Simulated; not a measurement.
## Simulated STM of Cu(100)-c(2x2)-Ge, bridge site

Wanted: filled- and empty-state images of Cu(100)-c(2x2)-Ge, bridge site.

Calculated with an electronic-structure code; plane-wave DFT, PBE-D3(BJ), built-in PAW, in the first sound run; inputs show where later runs differ.

### Step 1. Starting point

The cell holds 9 atoms: 8 Cu and 1 Ge. Cell: a = 3.610 Å, b = 3.610 Å, c = 24.646 Å, α = 90.0°, β = 90.0°, γ = 90.0°. Vacuum lies along c.

### Step 2. Relaxing the slab

The structure is relaxed first, because levels and dipoles at a surface follow the positions of the outer atoms.

The input, input.yaml:

```yaml
crystal:
  lattice:
    - [3.61, 0.0, 0.0]
    - [0.0, 3.61, 0.0]
    - [0.0, 0.0, 24.6455612522]
  atoms:
    - { symbol: Cu, position: [0.0, 0.5, 0.3448896908] }
    - { symbol: Cu, position: [0.5, 0.0, 0.3448896908] }
    - { symbol: Cu, position: [0.0, 0.0, 0.418128031] }
    - { symbol: Cu, position: [0.5, 0.5, 0.418128031] }
    - { symbol: Cu, position: [0.0, 0.5, 0.4913663713] }
    - { symbol: Cu, position: [0.5, 0.0, 0.4913663713] }
    - { symbol: Cu, position: [0.0, 0.0, 0.5646047115] }
    - { symbol: Cu, position: [0.5, 0.5, 0.5646047115] }
    - { symbol: Ge, position: [0.25, 0.75, 0.6551103092] }
kpoints:
  mp_grid: { grid: [8, 8, 1] }
hamiltonian:
  xc: pbe
  dispersion: d3bj
scf:
  occupations: { method: fermi_dirac, width: 0.1 }
  convergence: { dr2_threshold: 1.0e-08 }
efield:
  axis: 3
  dipole_correction: true
  ramp_position: 0.97
  ramp_width: 0.06
relax:
  f_tol: 0.015
  max_steps: 90
  constraints: [{ sites: [0, 1, 2, 3] }]
output:
  write_potential: true
  write_density: true
  volumetric_format: npy
```

Command:

```sh
$ dft run input.yaml --threads 4 --pin off --max-ram 6144MiB --backend cpu --events-out ev --progress --plain --runs-dir out
```

Then come: images and spectra; varying the input; the same run with other settings: accuracy = "high". Settings of the main run: cutoff 420 eV, 16×16×1 k-mesh, Fermi-Dirac occupations, smearing width 0.05 eV, surface Cu(100)-c(2x2)-Ge, bridge site, biases (-0.2, -0.7, -1.5, 0.2, 0.7, 1.5) V, heights (3.5) Å, PAW set soft 2.

**Question.** What will these runs give for the filled states, sample bias -0.7 V, setpoint the mean density at 3.5 Å; and empty states, sample bias +0.2 V, setpoint the mean density at 3.5 Å?

The bright spots lie over Ge in the filled states and over Ge in the empty states, with corrugations from 0.30 to 0.57 Å. Between 3 and 5 Å the density falls as exp(−2κz) with κ from 1.10 to 1.25 Å⁻¹, so the current drops by a factor of 9.0 to 12 per ångström. The Tersoff-Hamann model takes an s-wave tip and leaves out forces between tip and sample.

| Item | Value |
| --- | --- |
| work function | 4.62 eV |
| filled states, sample bias -0.2 V, setpoint the mean density at 3.5 Å | corrugation 0.38 Å, highest over Ge |
| filled states, sample bias -0.7 V, setpoint the mean density at 3.5 Å | corrugation 0.30 Å, highest over Ge |
| filled states, sample bias -1.5 V, setpoint the mean density at 3.5 Å | corrugation 0.32 Å, highest over Ge |
| empty states, sample bias +0.2 V, setpoint the mean density at 3.5 Å | corrugation 0.57 Å, highest over Ge |
| empty states, sample bias +0.7 V, setpoint the mean density at 3.5 Å | corrugation 0.41 Å, highest over Ge |
| empty states, sample bias +1.5 V, setpoint the mean density at 3.5 Å | corrugation 0.38 Å, highest over Ge |

The in-plane cell was held at the value typed in, not relaxed. Spin-orbit coupling is left out.

Measured cost of this study's runs, whether or not they are used above (PBE-D3(BJ), Cu8Ge, 9 atoms, cutoff 420 eV), all on 4 threads of Arm Neoverse V1, shared host:

| run | k-mesh | wall time |
| --- | --- | --- |
| relaxation of atoms | 8×8×1 | 1.9 min |
| SCF and DOS | 16×16×1 | 2 min |
| SCF (altered settings) | 4×4×1 | 10 s |
| SCF (altered settings) | 16×16×1 | 1.9 min |

[Logs are printed without paths, hosts, clocks, repeated set-up lines and the standing remarks that a program may print on its own settings, such as how far it seeks lower states.]

[Hosts, paths, dates, database ids (printed as entryN), source tags and the programs' standing remarks are cut or masked in the printed files.]
